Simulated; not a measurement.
**1T-ZrSeTe monolayer in a perpendicular field**

What dipole does a perpendicular field induce in the 1T-ZrSeTe monolayer? A positive field points along +c.

Main program and level: unnamed code; plane-wave DFT, PBE-D3(BJ), built-in PAW (set soft_1); PAW set soft_1.

**1. The structure**

The cell holds 3 atoms: 1 Te, 1 Zr and 1 Se. Its edges and angles: a = 3.885 Å, b = 3.885 Å, c = 38.222 Å, α = 90.0°, β = 90.0°, γ = 120.0°. Vacuum lies along c.

**2. Relaxation**

The starting cell is a guess, so the in-plane lattice and the atoms are relaxed first, with the slab cut off from its images along the normal.

The input, input.yaml:

```yaml
crystal:
  lattice:
    - [3.885, 0.0, 0.0]
    - [-1.9425, 3.3645086937, 0.0]
    - [0.0, 0.0, 38.2219849649]
  atoms:
    - { symbol: Te, position: [0.6666666667, 0.3333333333, 0.4526190886] }
    - { symbol: Zr, position: [0.0, 0.0, 0.5037510983] }
    - { symbol: Se, position: [0.3333333333, 0.6666666667, 0.5473809114] }
  periodic: [true, true, false]
kpoints:
  mp_grid: { grid: [12, 12, 1] }
hamiltonian:
  xc: pbe
  dispersion: d3bj
  pseudopotentials: { kind: paw, paw: { folder: soft_1 } }
scf:
  occupations: { method: fermi_dirac, width: 0.05 }
  convergence: { dr2_threshold: 1.0e-09 }
relax:
  f_tol: 0.004
  max_steps: 90
  cell: {}
output:
  write_potential: true
  write_density: true
  volumetric_format: npy
```

Command:

```sh
$ dft run input.yaml --threads 2 --pin off --max-ram 3072MiB --backend cpu --events-out ev --progress --plain --runs-dir out
```

Numbers of over 12 decimals in the logs are rounded to 6 here.

Log:

```text
Warning: relax.cell: scf.convergence.dr2_threshold = 1e-9 eV is looser than the 1.61674103505e-10 eV advised for a relaxation that steers and ends on the stress (1e-10 eV for each atom of the cell: 3, times the square of relax.cell.stress_2d_tol = 0.05 N/m over 13.6 Å (the atoms' height at the walk's start and 5 Å past either face), 3.671e-2 GPa, over a crystal's default 0.05). What an SCF threshold leaves in a stress goes as its square root, and in the free energy as the threshold itself, and one threshold admits the most on a small cell: [figures from the program's tests cut] Set scf.convergence.dr2_threshold to 1.61674103505e-10 eV or tighter. [rest of the remark cut]
Engine: dft, aarch64-unknown-linux-gnu
Pseudopotentials: kind: paw
Pseudopotential: Te, paw, valence charge 16, recommended cutoff 420 eV (normal), soft_1/Te.paw
Pseudopotential: Zr, paw, valence charge 12, recommended cutoff 420 eV (normal), soft_1/Zr.paw
Pseudopotential: Se, paw, valence charge 16, recommended cutoff 420 eV (normal), soft_1/Se.paw
Functional definition: PBE
  parameter kappa = 0.804
  parameter beta = 0.066725
  exchange = pbe_x(kappa = kappa, mu = beta*pi^2/3)
  correlation = pbe_c(beta = beta)
Crystal: 3 atoms, lattice volume = 499.604 Å³
Basis set: ecut = 420 eV, 9895 PW (Γ), exchange–correlation on 54×54×512 points (8 copies of the dense FFT grid, shifted against one another)
Bands: 27, of which v1, the nominal top of the filled ones, is band 22 counted from 1 (21 counted from 0)
Symmetry: 6 space group operations
Space group: P3m1 (ITA 156), of the structure as read, at distance tolerance 7.9e-5 Å
k-points: 19 of 144 (time reversal used)
Non-local potential: Te, projectors of the file, l = 0: 2, l = 1: 2, l = 2: 2, l = 3: 1
Non-local potential: Zr, projectors of the file, l = 0: 3, l = 1: 2, l = 2: 2, l = 3: 1
Non-local potential: Se, projectors of the file, l = 0: 2, l = 1: 2, l = 2: 3, l = 3: 1
PAW form: soft (Blöchl's): semilocal exchange-correlation on the pseudo side does not see the compensation charge
PAW one-centre angular grid: Te, 590 points (default); XC on 64 Gauss nodes
PAW one-centre angular grid: Zr, 590 points (default); XC on 64 Gauss nodes
PAW one-centre angular grid: Se, 590 points (default); XC on 64 Gauss nodes
Initial density: superposition of atomic densities (neutral atoms: chi_scale 0, normalization atom)
Initial wavefunctions: pseudopotential atomic-orbital guess
Functional: x = pbe(κ = 0.804, μ = 0.219515), c = pbe(β = 0.066725)
SCF iter   1: F=—  HF=-16637.436404 eV  |F-HF|=—  |Δ(HF+E_count)|=         —  Δρ=1.32e-2  dr2=1.55e0  ethr=3.10e-3  ⟨swp⟩=15.3  Hψ=3510  notcnv=0
preconditioner: auto → LDOS  [insulator: Δε(μ)=0.155 eV  Ē_g=7.376 eV  σ=0.050 eV  W_gap=0.56  n_scr=22 (ndim 8)  ℏωp=6.6 eV  f_vac=0.793  D(μ)=0.62/eV (n_scr^D=4)  ε∞_Penn≈1.8  β→1.0]
SCF iter   2: F=—  HF=-16637.516673 eV  |F-HF|=—  |Δ(HF+E_count)|=   8.03e-2  Δρ=1.15e-2  dr2=2.47e0  ethr=3.10e-3  ⟨swp⟩=4.9  Hψ=1564  notcnv=0  defer=1
SCF iter   3: F=—  HF=-16637.091498 eV  |F-HF|=—  |Δ(HF+E_count)|=   4.25e-1  Δρ=2.26e-3  dr2=1.76e-1  ethr=3.10e-3  ⟨swp⟩=5.1  Hψ=1314  notcnv=0  defer=1
SCF iter   4: F=—  HF=-16637.077235 eV  |F-HF|=—  |Δ(HF+E_count)|=   1.43e-2  Δρ=1.06e-3  dr2=1.04e-2  ethr=4.00e-4  ⟨swp⟩=3.2  Hψ=844  notcnv=0  defer=1
SCF iter   5: F=—  HF=-16637.075184 eV  |F-HF|=—  |Δ(HF+E_count)|=   2.05e-3  Δρ=2.06e-4  dr2=2.30e-4  ethr=2.37e-5  ⟨swp⟩=3.3  Hψ=897  notcnv=0  defer=1
SCF iter   6: F=—  HF=-16637.075280 eV  |F-HF|=—  |Δ(HF+E_count)|=   9.61e-5  Δρ=7.16e-5  dr2=5.76e-5  ethr=5.24e-7  ⟨swp⟩=3.8  Hψ=1255  notcnv=0  defer=1
SCF iter   7: F=—  HF=-16637.075300 eV  |F-HF|=—  |Δ(HF+E_count)|=   2.04e-5  Δρ=2.40e-5  dr2=2.13e-6  ethr=1.31e-7  ⟨swp⟩=2.5  Hψ=742  notcnv=0  defer=1
SCF iter   8: F=—  HF=-16637.075386 eV  |F-HF|=—  |Δ(HF+E_count)|=   8.61e-5  Δρ=7.68e-6  dr2=2.30e-7  ethr=4.85e-9  ⟨swp⟩=3.1  Hψ=1042  notcnv=0  defer=1
SCF iter   9: F=—  HF=-16637.075387 eV  |F-HF|=—  |Δ(HF+E_count)|=   9.34e-7  Δρ=2.13e-6  dr2=2.81e-8  ethr=5.22e-10  ⟨swp⟩=3.3  Hψ=1075  notcnv=0  defer=1
SCF iter  10: F=—  HF=-16637.075387 eV  |F-HF|=—  |Δ(HF+E_count)|=   7.42e-8  Δρ=5.43e-7  dr2=1.07e-9  ethr=6.40e-11  ⟨swp⟩=2.9  Hψ=1005  notcnv=0  defer=1
SCF iter  11: F=-16637.075387 eV  HF=-16637.075387 eV  |F-HF|=2.05e-9  |Δ(HF+E_count)|=   8.26e-9  Δρ=1.23e-7  dr2=9.42e-11  ethr=2.27e-12  ⟨swp⟩=11.8  Hψ=3673  notcnv=0
SCF 1 converged in 11 iterations: F = -16637.075387 eV  dr2 = 9.42e-11
  greatest PAW one-centre occupation: 1.000 electrons in one spin orbital (limit 2), on the Se atom at site 2 (counted from 0), in its partial waves of l = 2
relax step   1: F+E_penalty+E_count = -16637.07538745 eV  Δ(F+E_penalty+E_count) = +0.000e0 eV  max|allowed force component| = 1.421e0 eV/Å  Δτ_max = 0.0000 Å  P = -3.257 N/m  Ω = 499.604 Å³  fix = [c, alpha, beta]  reactions: c -0.000 N/m  (11 SCF iters, accepted)
Crystal: 3 atoms, lattice volume = 494.329 Å³
Basis set: ecut = 420 eV, 9715 PW (Γ), exchange–correlation on 54×54×512 points (8 copies of the dense FFT grid, shifted against one another)
Initial density: handed on by an earlier stage of this run
Initial wavefunctions: those handed on with the density
iter 1 solved again at ethr=6.98e-4 eV; its pass at ethr=3.10e-3 eV (dr2=3.07e-1 eV) is discarded
SCF iter   1: F=—  HF=-16637.285072 eV  |F-HF|=—  |Δ(HF+E_count)|=         —  Δρ=4.09e-3  dr2=3.07e-1  ethr=6.98e-4  ⟨swp⟩=2.0  Hψ=3758  notcnv=0
preconditioner: auto → LDOS  [insulator: Δε(μ)=0.228 eV  Ē_g=7.286 eV  σ=0.050 eV  W_gap=0.70  n_scr=22 (ndim 8)  ℏωp=6.7 eV  f_vac=0.809  D(μ)=0.53/eV (n_scr^D=4)  ε∞_Penn≈1.8  β→1.0]
SCF iter   2: F=—  HF=-16637.337584 eV  |F-HF|=—  |Δ(HF+E_count)|=   5.25e-2  Δρ=4.97e-3  dr2=6.26e-1  ethr=6.98e-4  ⟨swp⟩=4.9  Hψ=1018  notcnv=0
SCF iter   3: F=—  HF=-16637.241436 eV  |F-HF|=—  |Δ(HF+E_count)|=   9.61e-2  Δρ=1.24e-3  dr2=3.98e-2  ethr=6.98e-4  ⟨swp⟩=4.0  Hψ=940  notcnv=0  defer=1
SCF iter   4: F=—  HF=-16637.235055 eV  |F-HF|=—  |Δ(HF+E_count)|=   6.38e-3  Δρ=3.91e-4  dr2=1.36e-3  ethr=9.06e-5  ⟨swp⟩=2.9  Hψ=891  notcnv=0  defer=1
SCF iter   5: F=—  HF=-16637.235291 eV  |F-HF|=—  |Δ(HF+E_count)|=   2.36e-4  Δρ=9.55e-5  dr2=4.25e-5  ethr=3.10e-6  ⟨swp⟩=3.7  Hψ=1112  notcnv=0  defer=1
SCF iter   6: F=—  HF=-16637.235277 eV  |F-HF|=—  |Δ(HF+E_count)|=   1.40e-5  Δρ=3.13e-5  dr2=5.82e-6  ethr=9.65e-8  ⟨swp⟩=2.9  Hψ=1018  notcnv=0  defer=1
SCF iter   7: F=—  HF=-16637.235283 eV  |F-HF|=—  |Δ(HF+E_count)|=   5.92e-6  Δρ=9.60e-6  dr2=1.19e-6  ethr=1.32e-8  ⟨swp⟩=3.5  Hψ=1054  notcnv=0  defer=1
[...]
iter 1 solved again at ethr=3.39e-5 eV; its pass at ethr=3.10e-3 eV (dr2=1.49e-2 eV) is discarded
SCF iter   1: F=—  HF=-16637.250447 eV  |F-HF|=—  |Δ(HF+E_count)|=         —  Δρ=8.78e-4  dr2=1.42e-2  ethr=3.39e-5  ⟨swp⟩=2.1  Hψ=3106  notcnv=0
preconditioner: auto → LDOS  [insulator: Δε(μ)=0.187 eV  Ē_g=7.385 eV  σ=0.050 eV  W_gap=0.62  n_scr=22 (ndim 8)  ℏωp=6.7 eV  f_vac=0.807  D(μ)=0.56/eV (n_scr^D=4)  ε∞_Penn≈1.8  β→1.0]
SCF iter   2: F=—  HF=-16637.251758 eV  |F-HF|=—  |Δ(HF+E_count)|=   1.31e-3  Δρ=7.84e-4  dr2=2.70e-2  ethr=3.23e-5  ⟨swp⟩=3.0  Hψ=905  notcnv=0
SCF iter   3: F=—  HF=-16637.248669 eV  |F-HF|=—  |Δ(HF+E_count)|=   3.09e-3  Δρ=1.42e-4  dr2=3.02e-4  ethr=3.23e-5  ⟨swp⟩=2.7  Hψ=794  notcnv=0
SCF iter   4: F=—  HF=-16637.248677 eV  |F-HF|=—  |Δ(HF+E_count)|=   8.44e-6  Δρ=1.11e-4  dr2=4.31e-4  ethr=6.85e-7  ⟨swp⟩=3.4  Hψ=888  notcnv=0
SCF iter   5: F=—  HF=-16637.248643 eV  |F-HF|=—  |Δ(HF+E_count)|=   3.40e-5  Δρ=2.23e-5  dr2=8.19e-6  ethr=6.85e-7  ⟨swp⟩=2.8  Hψ=727  notcnv=0
SCF iter   6: F=—  HF=-16637.248635 eV  |F-HF|=—  |Δ(HF+E_count)|=   8.76e-6  Δρ=6.77e-6  dr2=1.99e-7  ethr=1.86e-8  ⟨swp⟩=4.1  Hψ=1172  notcnv=0
SCF iter   7: F=—  HF=-16637.248721 eV  |F-HF|=—  |Δ(HF+E_count)|=   8.60e-5  Δρ=2.00e-6  dr2=3.01e-8  ethr=4.52e-10  ⟨swp⟩=3.5  Hψ=1048  notcnv=0
SCF iter   8: F=—  HF=-16637.248721 eV  |F-HF|=—  |Δ(HF+E_count)|=   1.04e-7  Δρ=5.45e-7  dr2=1.63e-9  ethr=6.83e-11  ⟨swp⟩=3.4  Hψ=1147  notcnv=0
SCF iter   9: F=-16637.248721 eV  HF=-16637.248721 eV  |F-HF|=2.70e-9  |Δ(HF+E_count)|=   9.47e-9  Δρ=1.85e-7  dr2=1.41e-10  ethr=2.27e-12  ⟨swp⟩=12.1  Hψ=3690  notcnv=0
SCF 3 converged in 9 iterations: F = -16637.248721 eV  dr2 = 1.41e-10
relax step   3: F+E_penalty+E_count = -16637.24872063 eV  Δ(F+E_penalty+E_count) = -1.335e-2 eV  max|allowed force component| = 3.287e-1 eV/Å  Δτ_max = 0.0328 Å  P = +0.036 N/m  Ω = 493.184 Å³  energy of the carried Pulay correction = +8.732e-5 eV  fix = [c, alpha, beta]  reactions: c +0.000 N/m  (9 SCF iters, accepted)
[...]
relax step   4: F+E_penalty+E_count = -16637.25811062 eV  Δ(F+E_penalty+E_count) = -9.390e-3 eV  max|allowed force component| = 2.016e-2 eV/Å  Δτ_max = 0.0403 Å  P = -0.247 N/m  Ω = 488.424 Å³  energy of the carried Pulay correction = +1.528e-4 eV  fix = [c, alpha, beta]  reactions: c -0.000 N/m  (8 SCF iters, accepted)
[...]
relax step   5: F+E_penalty+E_count = -16637.25867242 eV  Δ(F+E_penalty+E_count) = -5.618e-4 eV  max|allowed force component| = 8.550e-3 eV/Å  Δτ_max = 0.0033 Å  P = -0.098 N/m  Ω = 486.219 Å³  energy of the carried Pulay correction = +1.833e-4 eV  fix = [c, alpha, beta]  reactions: c -0.000 N/m  (7 SCF iters, accepted)
[...]
relax step   6: F+E_penalty+E_count = -16637.25879258 eV  Δ(F+E_penalty+E_count) = -1.202e-4 eV  max|allowed force component| = 4.285e-4 eV/Å  Δτ_max = 0.0022 Å  P = -0.001 N/m  Ω = 484.779 Å³  energy of the carried Pulay correction = +2.033e-4 eV  fix = [c, alpha, beta]  reactions: c -0.000 N/m  (6 SCF iters, accepted)
Initial wavefunctions: pseudopotential atomic-orbital guess (no wavefunctions were taken with the density)
iter 1 solved again at ethr=3.41e-7 eV; its pass at ethr=3.10e-3 eV (dr2=1.50e-4 eV) is discarded
SCF iter   1: F=—  HF=-16637.258484 eV  |F-HF|=—  |Δ(HF+E_count)|=         —  Δρ=1.05e-5  dr2=1.47e-7  ethr=3.41e-7  ⟨swp⟩=6.2  Hψ=5411  notcnv=0
eigensolver tolerance schedule: the retry pair's looser diagonalisation over-reported the residual by 1023.81 of it (diagonalisation noise at 0.13 of the residual, at the tolerance the schedule requests for it); recorded, not acted on — ethr = c·dr2/N_el stays at c = 1.0e-1
preconditioner: auto → LDOS  [metal: Δε(μ)=0.042 eV  Ē_g=7.363 eV  σ=0.050 eV  W_gap=0.21  n_scr=22 (ndim 8)  ℏωp=6.7 eV  f_vac=0.805  D(μ)=1.03/eV (n_scr^D=6)  β→1.0]
SCF iter   2: F=—  HF=-16637.258567 eV  |F-HF|=—  |Δ(HF+E_count)|=   8.27e-5  Δρ=4.36e-6  dr2=1.69e-7  ethr=3.33e-10  ⟨swp⟩=4.9  Hψ=1536  notcnv=0
SCF iter   3: F=—  HF=-16637.258567 eV  |F-HF|=—  |Δ(HF+E_count)|=   3.64e-8  Δρ=1.52e-6  dr2=6.28e-8  ethr=3.33e-10  ⟨swp⟩=3.5  Hψ=1172  notcnv=0
SCF iter   4: F=—  HF=-16637.258567 eV  |F-HF|=—  |Δ(HF+E_count)|=   1.00e-9  Δρ=5.77e-7  dr2=2.50e-9  ethr=1.43e-10  ⟨swp⟩=2.2  Hψ=590  notcnv=0
SCF iter   5: F=-16637.258567 eV  HF=-16637.258567 eV  |F-HF|=8.99e-10  |Δ(HF+E_count)|=  6.33e-10  Δρ=1.32e-7  dr2=1.46e-10  ethr=2.27e-12  ⟨swp⟩=17.6  Hψ=4290  notcnv=0
SCF 7 converged in 5 iterations: F = -16637.258567 eV  dr2 = 1.46e-10
relax step   7: F+E_penalty+E_count = -16637.25856694 eV  Δ(F+E_penalty+E_count) = +2.256e-4 eV  max|allowed force component| = 4.588e-4 eV/Å  Δτ_max = 0.0000 Å  P = +0.001 N/m  Ω = 484.779 Å³  fix = [c, alpha, beta]  reactions: c +0.000 N/m  stress off target by 5.61e-4 N/m on what of the cell is left free  SCF on the basis re-selected at this cell (its energy is not comparable with the rows above)  (5 SCF iters)
basis re-selected at this cell: Δ(F+E_penalty+E_count) = +2.256e-4 eV, ΔP = +0.001 N/m vs the last step (what re-selecting the basis moved, of the pressure what is left beyond the Pulay correction that the steps carried, after the strain that the cell walked since its last selection, with what the two solves' SCF thresholds leave and, on support functions, any second-order correction that the steps lacked; it is no m [...]
SCF converged after 5 iterations
Free energy (F): -16637.258567 eV
Harris-Foulkes:  -16637.258567 eV  (|F-HF|=8.99e-10)
Internal energy: -16637.250923 eV  (E = F + TS)
E sigma→0 (E₀):  -16637.254745 eV
Entropy (-TS):   -0.007644 eV (-2.548 meV/atom)
Fermi energy:    -4.895229 eV
--- Per-component energies (eV) ---
  E_band       = -1396.948356
  E_kinetic    = 598.810499
  E_local      = -112497.034730  (includes V_loc(G=0)·N_el)
  E_nonlocal   = -214.477784
  E_hartree    = 55885.549028
  E_xc         = -362.571864
  E_vxc        = -375.433870  (∫ρ·V_xc dr)
  E_paw        = -9765.903340  (= ΣΔE_a)
  E_vpaw       = -679.910253  (= ΣTr[D̂ρ^β])
  E_aug_tail   = -0.000313  (compensation charges beyond the density's cutoff)
  E_ewald      = 49719.278422
  E_disp       = -0.900840  (pairwise vdW)
  E_smearing   = -0.007644  (= −TS)
  E_closure    = -0.000000  (closes the sum)
  Σ components = -16637.258567   (vs F -16637.258567, Δ=0.00e0)
--- Forces (eV/Å), atoms counted from 1 ---
  atom   1  Te    -0.00000000     0.00000000    -0.00045958
  atom   2  Zr     0.00000000     0.00000000     0.00017437
  atom   3  Se    -0.00000000     0.00000000     0.00028300
  max |Σ_I F_I| component: 2.21e-6 eV/Å
--- 2D stress c σ (N/m, compression-positive) ---
        0.000561       0.000000      -0.000000
        0.000000       0.000561      -0.000000
       -0.000000      -0.000000       0.000000
  P = ½ c Tr σ = 0.0006 N/m
--- Band table (eV; the first three rows and the last of 19) ---
  k-point 0: bands = [... 18 lower, -7.5842, -6.5932, -4.5364, -4.5364, -4.1568, -4.1568, -3.7696, -1.0432, ... 1 higher]
  k-point 1: bands = [... 18 lower, -7.5627, -6.4001, -5.2853, -4.9293, -4.0687, -3.7525, -3.5146, -1.3795, ... 1 higher]
  k-point 2: bands = [... 18 lower, -7.5195, -6.5185, -6.0574, -5.3665, -4.2313, -3.3004, -3.2222, -1.8094, ... 1 higher]
  k-point 18: bands = [... 18 lower, -8.5064, -7.4492, -7.3977, -7.1194, -3.3183, -3.1220, -3.0326, -1.3422, ... 1 higher]
  the weakly bound empty levels are not read free of the cell's end (no_gap_told)
--- Relaxed structure (6 steps of the walk, 6 accepted, 1 SCFs on fresh bases) ---
  F+E_penalty+E_count = -16637.25856694 eV   max|allowed force component| = 4.588e-4 eV/Å   (the final SCF, on the basis selected at the relaxed cell)
  cell:  # Å, volume = 484.7792 Å³
    - [3.826926, -4.2983541122416436e-18, 0]
    - [-1.913463, 3.314215, 0]
    - [0, 0, 38.2219849649]
  atoms:
    - { symbol: Te, position: [0.666667, 0.333333, 0.454916] }
    - { symbol: Zr, position: [7.231552641903428e-19, 0, 0.504744] }
    - { symbol: Se, position: [0.333333, 0.666667, 0.544091] }
```

The job ended after 95 s (2 threads of Arm Neoverse V1, shared host; peak memory 0.77 GiB; 3.1 min of CPU time).

Step by step:

```tsv
step	energy less that of the first step (eV)	largest force component (eV/Å)	volume (Å³)
1	0.0000	1.4213	499.60
2	-0.1600	0.5359	494.33
3	-0.1733	0.3287	493.18
4	-0.1827	0.0202	488.42
5	-0.1833	0.0086	486.22
6	-0.1834	0.0004	484.78
7*	-0.1832	0.0005	484.78
```

Relaxation steps marked * repeat the geometry before them on a plane-wave basis chosen anew for their cell, so energy and pressure can jump there.

The run keeps the 6 symmetry operations that it works with, so distortions that break them were not tested.

```tsv
cell as run	before	after	change
a (Å)	3.885	3.827	-1.5 %
b (Å)	3.885	3.827	-1.5 %
```

The atoms that moved most (Å, along periodic axes as changes of fractional coordinates times the final cell, across vacuum about the mean position):

```tsv
atom	dx	dy	dz	length
Se3	0.000	0.000	-0.126	0.126
Te1	0.000	0.000	0.088	0.088
Zr2	0.000	0.000	0.038	0.038
```

The relaxed structure:

```cif
data_structure
_symmetry_space_group_name_H-M 'P 1'
_symmetry_Int_Tables_number 1
_cell_length_a 3.8269
_cell_length_b 3.8269
_cell_length_c 38.2220
_cell_angle_alpha 90.000
_cell_angle_beta 90.000
_cell_angle_gamma 120.000
_cell_volume 484.78
loop_
_atom_site_label
_atom_site_type_symbol
_atom_site_fract_x
_atom_site_fract_y
_atom_site_fract_z
_atom_site_occupancy
Te1 Te 0.66667 0.33333 0.45492 1
Zr2 Zr 0.00000 0.00000 0.50474 1
Se3 Se 0.33333 0.66667 0.54409 1
```

This step gave:

| Quantity | Value |
| --- | --- |
| energy at zero smearing | -16637.2547 eV |

The lattice constant a goes from 3.885 to 3.827 Å.

(Continued in part 2 of 2.)

[Logs are printed without paths, hosts, clocks, repeated set-up lines and the standing remarks that a program may print on its own settings, such as how far it seeks lower states.]

[Hosts, paths, dates, database ids (printed as entryN), source tags and the programs' standing remarks are cut or masked in the printed files.]

[Maps of the electrostatic potential energy from the program leave out the sawtooth potential of an applied field or a dipole correction, so their vacuum need not be flat; planar profiles and work functions include it.]
